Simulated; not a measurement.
# Gap series from Li(110) / 3.5 Å vacuum / Li(110), part 2 of 2

The current across several gaps between the same faces, first Li(110) / 3.5 Å vacuum / Li(110).

unnamed code; plane-wave DFT, PBE, PAW files; density and current solved under bias between two reservoirs (Landauer), atoms on ideal sites.

So far, I/V at the lowest positive bias, per cell (G₀): step 2 (the sweep at 3.5 Å) 0.633; step 3 (another cell, gap width 4.5 A, plane to plane) 0.336.

## Step 4: The sweep at 5.5 Å, gap width 5.5 A, plane to plane

The electrodes are moved to 5.5 Å; the physical settings stay.

v

The cell differs from the one that the last finished run ended in (c 63.175 → 64.175 Å).

Input file input.yaml:

```yaml
crystal:
  lattice:
    - [1.755, -2.481944802, 0.0]
    - [1.755, 2.481944802, 0.0]
    - [0.0, 0.0, 64.1750064354]
  atoms:
    - { symbol: Li, position: [0.0, 0.0, 0.1090767323] }
    - { symbol: Li, position: [0.5, 0.5, 0.147751365] }
    - { symbol: Li, position: [0.0, 0.0, 0.1864259977] }
    - { symbol: Li, position: [0.5, 0.5, 0.2251006304] }
    - { symbol: Li, position: [0.0, 0.0, 0.2637752631] }
    - { symbol: Li, position: [0.5, 0.5, 0.3024498958] }
    - { symbol: Li, position: [0.0, 0.0, 0.3411245285] }
    - { symbol: Li, position: [0.5, 0.5, 0.3797991612] }
    - { symbol: Li, position: [0.0, 0.0, 0.4184737939] }
    - { symbol: Li, position: [0.5, 0.5, 0.4571484266] }
    - { symbol: Li, position: [0.5, 0.5, 0.5428515734] }
    - { symbol: Li, position: [0.0, 0.0, 0.5815262061] }
    - { symbol: Li, position: [0.5, 0.5, 0.6202008388] }
    - { symbol: Li, position: [0.0, 0.0, 0.6588754715] }
    - { symbol: Li, position: [0.5, 0.5, 0.6975501042] }
    - { symbol: Li, position: [0.0, 0.0, 0.7362247369] }
    - { symbol: Li, position: [0.5, 0.5, 0.7748993696] }
    - { symbol: Li, position: [0.0, 0.0, 0.8135740023] }
    - { symbol: Li, position: [0.5, 0.5, 0.852248635] }
    - { symbol: Li, position: [0.0, 0.0, 0.8909232677] }
kpoints:
  mp_grid: { grid: [7, 7, 1] }
hamiltonian:
  xc: pbe
scf:
  occupations: { method: fermi_dirac, width: 0.1 }
  max_iter: 80
output:
  current_voltage:
    leads: [[4, 6], [14, 16]]
    bias: [0.25, 0.5, 1.0]
    kmesh: [14, 14]
    de: 0.036
    electrode_ends: [9, 10]
  write_potential: true
  write_density: true
  volumetric_format: npy
```

Command:

```sh
> dft run input.yaml --threads 8 --pin off --max-ram 14336MiB --backend cpu --events-out ev --progress --plain --runs-dir out
```

Numbers of over 12 decimals in the logs are rounded to 6 here.

Output:

```text
[...]
Crystal: 20 atoms, lattice volume = 559.069 Å³
Basis set: ecut = 420 eV, 10831 PW (Γ)
Bands: 50, of which v1, the nominal top of the filled ones, is band 30 counted from 1 (29 counted from 0)
Symmetry: 8 space group operations
[...]
k-points: 16 of 49
[...]
k-point 15: bands = [... 26 lower, 0.4055, 0.4155, 0.8120, 0.8276, 1.3035, 1.3273, 1.8802, 1.9163, ... 16 higher]
--- Current–voltage curve ---
[...]
electrodes : end at 29.34 and 34.84 Å
  density    : 90 bands, filled at a thermal energy of 1.000e-1 eV; current at 300 K
[...]
+1     8.5662e-6           8.3431e-6            8.5668e-6      8.2351e-10     +0.897           8.55e-3           42.8   7
  At 0 V the conductance is 1.2717e-5 S, 1.4597e14 S/m².
[key lines of the parts left out:]
SCF converged after 7 iterations
Free energy (F): -4092.883804 eV
Fermi energy:    -0.018950 eV
```

Wall time 2.9 min (8 threads of Arm Neoverse V2, shared host); peak memory 2.9 GiB.

This step gave:

| Property | Result |
| --- | --- |
| free energy | -4092.8838 eV |
| energy at zero smearing | -4092.7216 eV |
| Fermi energy | -0.01895 eV |
| conductance at 0 V | 1.46e14 S/m² |
| conductance at 0 V per cell | 0.1641 G₀ |
| current at 0.25 V | 3.15e-6 A |
| voltage drop at 0.25 V | 0.2160 V |
| current at 0.5 V | 5.89e-6 A |
| voltage drop at 0.5 V | 0.4352 V |
| current at 1 V | 8.57e-6 A |
| voltage drop at 1 V | 0.8974 V |
| I/V at the lowest positive bias, per cell | 0.1628 G₀ |

Cell area 8.712 Å². Current through one cell, I against bias:

```
bias (V)  current through one cell, I (μA)
   0.000                                 0
   0.250                              3.15
   0.500                              5.89
   1.000                              8.57
```

I/V at 0.25 V is 0.1628 G0 per cell, against 0.3355 at 4.5 Å.

## Step 5: Gap of 6.5 Å, plane to plane

The gap changes to 6.5 Å.

T

The cell differs from the one that the last finished run ended in (c 64.175 → 65.175 Å).

input.yaml, the sections that differ from step 4:

```yaml
crystal:
  lattice:
    - [1.755, -2.481944802, 0.0]
    - [1.755, 2.481944802, 0.0]
    - [0.0, 0.0, 65.1750064354]
  atoms:
    - { symbol: Li, position: [0.0, 0.0, 0.1074031348] }
    - { symbol: Li, position: [0.5, 0.5, 0.1454843708] }
    - { symbol: Li, position: [0.0, 0.0, 0.1835656068] }
    - { symbol: Li, position: [0.5, 0.5, 0.2216468428] }
    - { symbol: Li, position: [0.0, 0.0, 0.2597280788] }
    - { symbol: Li, position: [0.5, 0.5, 0.2978093148] }
    - { symbol: Li, position: [0.0, 0.0, 0.3358905508] }
    - { symbol: Li, position: [0.5, 0.5, 0.3739717868] }
    - { symbol: Li, position: [0.0, 0.0, 0.4120530228] }
    - { symbol: Li, position: [0.5, 0.5, 0.4501342589] }
    - { symbol: Li, position: [0.5, 0.5, 0.5498657411] }
    - { symbol: Li, position: [0.0, 0.0, 0.5879469772] }
    - { symbol: Li, position: [0.5, 0.5, 0.6260282132] }
    - { symbol: Li, position: [0.0, 0.0, 0.6641094492] }
    - { symbol: Li, position: [0.5, 0.5, 0.7021906852] }
    - { symbol: Li, position: [0.0, 0.0, 0.7402719212] }
    - { symbol: Li, position: [0.5, 0.5, 0.7783531572] }
    - { symbol: Li, position: [0.0, 0.0, 0.8164343932] }
    - { symbol: Li, position: [0.5, 0.5, 0.8545156292] }
    - { symbol: Li, position: [0.0, 0.0, 0.8925968652] }
# kpoints, hamiltonian, scf, output: as in step 4
```

Output:

```text
[...]
Crystal: 20 atoms, lattice volume = 567.780 Å³
Basis set: ecut = 420 eV, 10981 PW (Γ)
Bands: 50, of which v1, the nominal top of the filled ones, is band 30 counted from 1 (29 counted from 0)
Symmetry: 8 space group operations
[...]
k-points: 16 of 49
[...]
k-point 2: bands = [... 26 lower, -1.8171, -1.8130, -1.4597, -1.4526, -1.0263, -1.0144, -0.5132, -0.4927, ... 16 higher]
  k-point 15: bands = [... 26 lower, 0.3642, 0.3672, 0.7724, 0.7773, 1.2661, 1.2741, 1.8463, 1.8592, ... 16 higher]
--- Current–voltage curve ---
[...]
electrodes : end at 29.34 and 35.84 Å
  density    : 90 bands, filled at a thermal energy of 1.000e-1 eV; current at 300 K
[...]
At 0 V the conductance is 4.4941e-6 S, 5.1588e13 S/m².
[key lines of the parts left out:]
SCF converged after 6 iterations
Free energy (F): -4092.850228 eV
Fermi energy:    -0.061546 eV
```

It took 2.8 min on 8 threads; peak memory 2.9 GiB; 18 min of CPU time.

Numbers from this step:

```
free energy                               : -4092.8502 eV
energy at zero smearing                   : -4092.6870 eV
Fermi energy                              : -0.06155 eV
conductance at 0 V                        : 5.16e13 S/m²
conductance at 0 V per cell               : 0.05800 G₀
current at 0.25 V                         : 1.14e-6 A
voltage drop at 0.25 V                    : 0.2362 V
current at 0.5 V                          : 2.04e-6 A
voltage drop at 0.5 V                     : 0.4706 V
current at 1 V                            : 2.16e-6 A
voltage drop at 1 V                       : 0.9509 V
I/V at the lowest positive bias, per cell : 0.05907 G₀
```

Cell area 8.712 Å². Table of current through one cell, I by bias:

| bias (V) | current through one cell, I (μA) |
| --- | --- |
| 0.000 | 0 |
| 0.250 | 1.14 |
| 0.500 | 2.04 |
| 1.000 | 2.16 |

I/V at 0.25 V is 0.05907 G0 per cell, against 0.1628 at 5.5 Å.

By hand for the two widest gaps: β = ln(0.163/0.0591) / (6.5 − 5.5) Å = 1.01 Å⁻¹, and ħ²β²/8m = 0.9525 eV Å² × β² = 0.979 eV.

## Step 6: Cost and result by level

Times are for 8 threads of Arm Neoverse V2, shared host. Results by setting:

```csv
no.,"gap width (A, plane to plane)","I/V at the lowest positive bias, per cell (G₀)",current at 0.25 V (A),current at 0.5 V (A),time,memory (GiB)
1,3.5,0.6335,1.23e-5,2.41e-5,2.6 min,2.9
2,4.5,0.3355,6.50e-6,1.26e-5,2.7 min,2.8
3,5.5,0.1628,3.15e-6,5.89e-6,2.9 min,2.9
4,6.5,0.05907,1.14e-6,2.04e-6,2.8 min,2.9
```

The runs together. The transmission per spin at 0 V, zone mean by energy, zero at the Fermi level:

| energy (eV) | 3.5 | 4.5 | 5.5 | 6.5 |
| --- | --- | --- | --- | --- |
| -0.288 | 0.558 | 0.285 | 0.114 | 0.0289 |
| -0.252 | 0.570 | 0.293 | 0.120 | 0.0314 |
| -0.216 | 0.582 | 0.300 | 0.126 | 0.0342 |
| -0.180 | 0.594 | 0.308 | 0.132 | 0.0372 |
| -0.144 | 0.599 | 0.312 | 0.138 | 0.0405 |
| -0.108 | 0.611 | 0.320 | 0.145 | 0.0442 |
| -0.072 | 0.620 | 0.327 | 0.152 | 0.0483 |
| -0.036 | 0.614 | 0.330 | 0.158 | 0.0527 |
| 0.000 | 0.649 | 0.339 | 0.164 | 0.0577 |
| 0.036 | 0.655 | 0.345 | 0.171 | 0.0630 |
| 0.072 | 0.658 | 0.348 | 0.176 | 0.0687 |
| 0.108 | 0.666 | 0.356 | 0.182 | 0.0749 |
| 0.144 | 0.671 | 0.362 | 0.187 | 0.0813 |
| 0.180 | 0.676 | 0.367 | 0.191 | 0.0875 |
| 0.216 | 0.676 | 0.369 | 0.194 | 0.0931 |
| 0.252 | 0.678 | 0.371 | 0.195 | 0.0966 |
| 0.288 | 0.677 | 0.369 | 0.196 | 0.0988 |

## Step 7: Outcome

```yaml
i_v_at_0p25_v_gap_3p5_a: 0.6335 G0 per cell
i_v_at_0p25_v_gap_4p5_a: 0.3355 G0 per cell
i_v_at_0p25_v_gap_5p5_a: 0.1628 G0 per cell
i_v_at_0p25_v_gap_6p5_a: 0.05907 G0 per cell
decay_constant_beta_over_all_gaps: 0.784 Å⁻¹
decay_constant_beta_between_the_two_widest_gaps: 1.01 Å⁻¹
apparent_barrier_2beta_2_8m_from_the_widest_gaps: 0.979 eV
```

Between the two widest gaps the current (at 0.25 V) falls by a factor of 2.8 per ångström (β = 1.0 Å⁻¹), an apparent barrier of 0.98 eV. The gaps are counted from plane to plane of nuclei. Over all gaps β is 0.78 Å⁻¹, lower, since the current saturates towards contact (0.63 G0 per cell at 3.5 Å). An apparent barrier under the work function is expected while the two surface potentials overlap. At 1 V the share of the bias that falls between the cuts in the two leads rises from 42 % at 3.5 Å to 95.1 % at 6.5 Å. On every other k-point the current at 6.5 Å differs by up to 4.2 % (at 1 V), a sign, though no proof, that the mesh serves.

[Logs are printed without paths, hosts, clocks, repeated set-up lines and the standing remarks that a program may print on its own settings, such as how far it seeks lower states.]

[Hosts, paths, dates, database ids (printed as entryN), source tags and the programs' standing remarks are cut or masked in the printed files.]
